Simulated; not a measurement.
# Simulated STM of Cr(100)-(2x1)-Tl surface alloy, part 3 of 3

Wanted: filled- and empty-state images of Cr(100)-(2x1)-Tl surface alloy.

Plane-wave DFT, PBE, built-in PAW (the session's first sound run).

So far, work function, upper face (eV): step 2 (relaxation) 4.12; step 3 (images and spectra) 4.14.

### Step 4. The same run with other settings

Level of this step: plane-wave DFT, PBE, built-in PAW; Tersoff-Hamann images.

A run with a changed input: it repeats the earlier run that gave the images with kpoints.mp_grid.grid from [10, 20, 1] to [3, 5, 1]; its output block differs too.

input.yaml reads:

```yaml
crystal:
  lattice:
    - [5.76, 0.0, 0.0]
    - [0.0, 2.88, 0.0]
    - [0.0, 0.0, 23.156]
  atoms:
    - { symbol: Cr, position: [0.0, 0.0, 0.367075488], spin: 2.0 }
    - { symbol: Cr, position: [0.5, 0.0, 0.367075488], spin: 2.0 }
    - { symbol: Cr, position: [0.25, 0.5, 0.4292623942], spin: -2.0 }
    - { symbol: Cr, position: [0.75, 0.5, 0.4292623942], spin: -2.0 }
    - { symbol: Cr, position: [0.0, 0.0, 0.4924178115], spin: 2.0 }
    - { symbol: Cr, position: [0.5, 0.0, 0.4933164179], spin: 2.0 }
    - { symbol: Cr, position: [0.2458337778, 0.5, 0.5539784785], spin: -2.0 }
    - { symbol: Cr, position: [0.7541662222, 0.5, 0.5539784785], spin: -2.0 }
    - { symbol: Cr, position: [0.0, 0.0, 0.6136919743], spin: 2.0 }
    - { symbol: Tl, position: [0.5, 0.0, 0.6523263363] }
magnetization:
  spin_polarized: true
kpoints:
  mp_grid: { grid: [3, 5, 1] }
hamiltonian:
  xc: pbe
scf:
  occupations: { method: fermi_dirac, width: 0.05 }
  convergence: { dr2_threshold: 1.0e-09 }
  n_extra_bands: 22
efield:
  axis: 3
  dipole_correction: true
  ramp_position: 0.97
  ramp_width: 0.06
output:
  band_densities: [{ e_range: [-0.7, 0] }, { e_range: [0, 0.7] }]
  write_potential: true
  write_density: true
  volumetric_format: npy
```

Command:

```console
dft run input.yaml --threads 4 --pin off --max-ram 6144MiB --backend cpu --events-out ev --progress --plain --runs-dir out
```

Numbers of over 12 decimals in the logs are rounded to 6 here.

Output:

```text
[...]
Crystal: 10 atoms, lattice volume = 384.130 Å³
Basis set: ecut = 420 eV, 7523 PW (Γ)
Bands: 92, of which v1, the nominal top of the filled ones, is band 70 counted from 1 (69 counted from 0)
Symmetry: 4 space group operations
k-points: 6 of 15
[...]
Starting moments: Σ|m| = 18 μB on 9 of 10 sites
[...]
SCF iter   1: F=—  HF=-41857.409321 eV  |F-HF|=—  |Δ(HF+E_count)|=         —  Δρ=6.98e-2 (↑6.93e-2 ↓6.98e-2)  dr2=6.42e1  dr2_m=6.06e0  M=2.298 μB ∫|m|=8.932 μB  β_m=1.00  ethr=3.10e-3  p=0.000 e·Å  D=4.45e-7 V/Å  ΔV_dip=-0.00 eV  dr2_dipole=1.17e-2  V_vac-E_F(+/−)=6.27/6.27 eV  ⟨swp⟩=9.3  Hψ=5245  notcnv=0
[...]
SCF iter  19: F=-41837.826414 eV  HF=-41837.826414 eV  |F-HF|=1.24e-10  |Δ(HF+E_count)|=  6.55e-11  Δρ=9.58e-8 (↑9.58e-8 ↓9.25e-8)  dr2=8.67e-11  dr2_m=1.51e-11  M=4.104 μB ∫|m|=19.929 μB  ethr=1.00e-12  p=-0.040 e·Å  D=-1.89e-2 V/Å  ΔV_dip=0.44 eV  dr2_dipole=7.06e-12  V_vac-E_F(+/−)=4.19/3.75 eV  ⟨swp⟩=1.2  Hψ=2289  notcnv=0
SCF 1 converged in 19 iterations: F = -41837.826414 eV  dr2 = 8.67e-11
[...]
SCF converged after 19 iterations
an eigenvalue changed by more than its tolerance at an iteration that met the thresholds in force, so the SCF went on 1 time: the last check found none over its tolerance
Magnetization: 4.1043 μB (71.5522 up, 67.4478 down)
Absolute magnetization: 19.9300 μB (∫|ρ↑−ρ↓|, with the PAW one-centre terms)
[...]
Per-site moments (μB) at R_I (Å): [(2.631643, 1.028838), (2.666654, 1.028838), (-1.674982, 1.028838), (-1.674982, 1.028838), (1.315805, 1.019694), (1.527672, 1.026292), (-1.827530, 1.009622), (-1.827530, 1.009622), (2.348181, 1.009622), (-0.062711, 1.188)]
Free energy (F): -41837.826414 eV
[...]
Internal energy: -41837.763361 eV  (E = F + TS)
E sigma→0 (E₀):  -41837.794887 eV
Entropy (-TS):   -0.063053 eV (-6.305 meV/atom)
Fermi energy:    3.549871 eV
Dipole field:    D = -0.018919 V/Å  (p = -0.040162 e·Å, saw-weighted, corrected)
Work function:   Φ+ = 4.1898 eV   Φ− = 3.7517 eV
[...]
--- Band table (eV; the first three rows and the last of 12) ---
  k-point 0 ↑: bands = [... 66 lower, 2.7579, 2.8723, 3.1104, 3.1176, 3.3027, 3.4981, 3.5349, 3.5422, ... 18 higher]
  k-point 1 ↑: bands = [... 66 lower, 2.8604, 2.8913, 3.0269, 3.0999, 3.1792, 3.4404, 3.6777, 3.8272, ... 18 higher]
  k-point 2 ↑: bands = [... 66 lower, 3.0879, 3.1634, 3.3588, 3.5867, 3.8131, 3.9377, 4.0765, 4.1453, ... 18 higher]
  k-point 5 ↓: bands = [... 66 lower, 3.3337, 3.7098, 4.1795, 4.6200, 4.6623, 4.7104, 4.7633, 4.8375, ... 18 higher]
--- Band densities, each state counted as filled ---
  window                                       electrons  max residual (eV)  cut levels
  e_range: [-0.7, 0]                 4.066667 + 3.000000             3.8e-6           0
  e_range: [0, 0.7]                  3.266667 + 1.800000             3.2e-4           0
```

Run time: 17 s. Hardware: 4 threads of AMD EPYC 9R14 (Zen 4), shared host; peak memory 1.3 GiB.

| quantity | this run | earlier run | difference |
| --- | --- | --- | --- |
| work function, upper face (eV) | 4.190 | 4.141 | 0.048 |
| work function, lower face (eV) | 3.752 | 3.722 | 0.030 |
| dipole along the normal (e·Å) | -0.04016 | -0.03842 | -0.0017 |
| total moment (μB) | 4.104 | 4.214 | -0.11 |
| decay constant at -0.7 V (Å⁻¹) | 1.118 | 1.124 | -0.0067 |
| corrugation at -0.7 V, setpoint from 3 Å (Å) | 0.5454 | 0.5557 | -0.010 |
| corrugation at -0.7 V, setpoint from 3 Å, polarised tip (Å) | 0.3615 | 0.4099 | -0.048 |
| decay constant at +0.7 V (Å⁻¹) | 1.051 | 1.056 | -0.0050 |
| corrugation at +0.7 V, setpoint from 3 Å (Å) | 0.9670 | 0.8690 | 0.098 |

What moves beyond 0.01 in its unit (for the dipole 0.5 % and 5e-5 e·Å, for corrugations under 0.1 Å a tenth of their size): corrugation at +0.7 V, setpoint from 3 Å (+0.098 Å), dipole along the normal (-0.00174 e·Å), total moment (-0.11 μB), work function, upper face (+0.0485 eV) and corrugation at -0.7 V, setpoint from 3 Å, polarised tip (-0.0484 Å), among others.

The change shows in the results, which are not taken further.

### Step 5. Varying the input

Another changed input: it repeats the earlier run that gave the images with crystal.symmetry to detect: false and total_charge to -1; its output block differs too.

input.yaml, as its differences from that of step 4:

```diff
@@ -16,2 +16,3 @@
     - { symbol: Tl, position: [0.5, 0.0, 0.6523263363] }
+  symmetry: { detect: false }
 magnetization:
@@ -19,3 +20,3 @@
 kpoints:
-  mp_grid: { grid: [3, 5, 1] }
+  mp_grid: { grid: [10, 20, 1] }
 hamiltonian:
@@ -36 +37,2 @@
   volumetric_format: npy
+total_charge: -1
```

Output:

```text
Error: efield: with total_charge ≠ 0 without external_charges — the saw-weighted dipole of a charged cell depends on the ramp position (the isolated-slab reference a dipole correction restores does not exist for a charged slab), so the field energy is ill-defined under the jellium convention; neutralise the cell or drop the efield: block, which crystal.periodic lets a charged slab do
```

It took 0.03 s on 4 threads; peak memory 0.046 GiB.

The program refused the input before any cycle.

The program's message: “Error: efield: with total_charge ≠ 0 without external_charges — the saw-weighted dipole of a charged cell depends on the ramp position (the isolated-slab reference a dipole correction restores does no …”

### Step 6. Results

```
work function                                                         : 4.14 eV
filled states, sample bias -0.2 V, setpoint the mean density at 3 Å   : corrugation 0.81 Å, highest over Tl
filled states, sample bias -0.2 V, setpoint the mean density at 4.5 Å : corrugation 0.53 Å, highest over Tl
filled states, sample bias -0.7 V, setpoint the mean density at 3 Å   : corrugation 0.56 Å, highest over Tl
filled states, sample bias -0.7 V, setpoint the mean density at 4.5 Å : corrugation 0.34 Å, highest over Tl
filled states, sample bias -1.5 V, setpoint the mean density at 3 Å   : corrugation 0.66 Å, highest over Tl
filled states, sample bias -1.5 V, setpoint the mean density at 4.5 Å : corrugation 0.39 Å, highest over Tl
empty states, sample bias +0.2 V, setpoint the mean density at 3 Å    : corrugation 0.74 Å, highest over Tl
empty states, sample bias +0.2 V, setpoint the mean density at 4.5 Å  : corrugation 0.44 Å, highest over Tl
empty states, sample bias +0.7 V, setpoint the mean density at 3 Å    : corrugation 0.87 Å, highest over Tl
empty states, sample bias +0.7 V, setpoint the mean density at 4.5 Å  : corrugation 0.60 Å, highest over Tl
empty states, sample bias +1.5 V, setpoint the mean density at 3 Å    : corrugation 0.62 Å, highest over Tl
empty states, sample bias +1.5 V, setpoint the mean density at 4.5 Å  : corrugation 0.37 Å, highest over Tl
```

**Reading.** The bright spots lie over Tl in the filled states and over Tl in the empty states, with corrugations from 0.34 to 0.87 Å. Between 3 and 5 Å the density falls as exp(−2κz) with κ from 1.02 to 1.16 Å⁻¹, so the current drops by a factor of 7.6 to 10 per ångström. A spin-polarised tip changes the corrugation; over all biases run the largest change is from 0.62 to 0.81 Å. The Tersoff-Hamann model takes an s-wave tip and leaves out forces between tip and sample. The in-plane cell was held at the value typed in, not relaxed. The magnetic order is the one reached from the typed start; other orders were not compared. Spin-orbit coupling is left out, which matters for the bands of elements this heavy.

[Logs are printed without paths, hosts, clocks, repeated set-up lines and the standing remarks that a program may print on its own settings, such as how far it seeks lower states.]

[Hosts, paths, dates, database ids (printed as entryN), source tags and the programs' standing remarks are cut or masked in the printed files.]
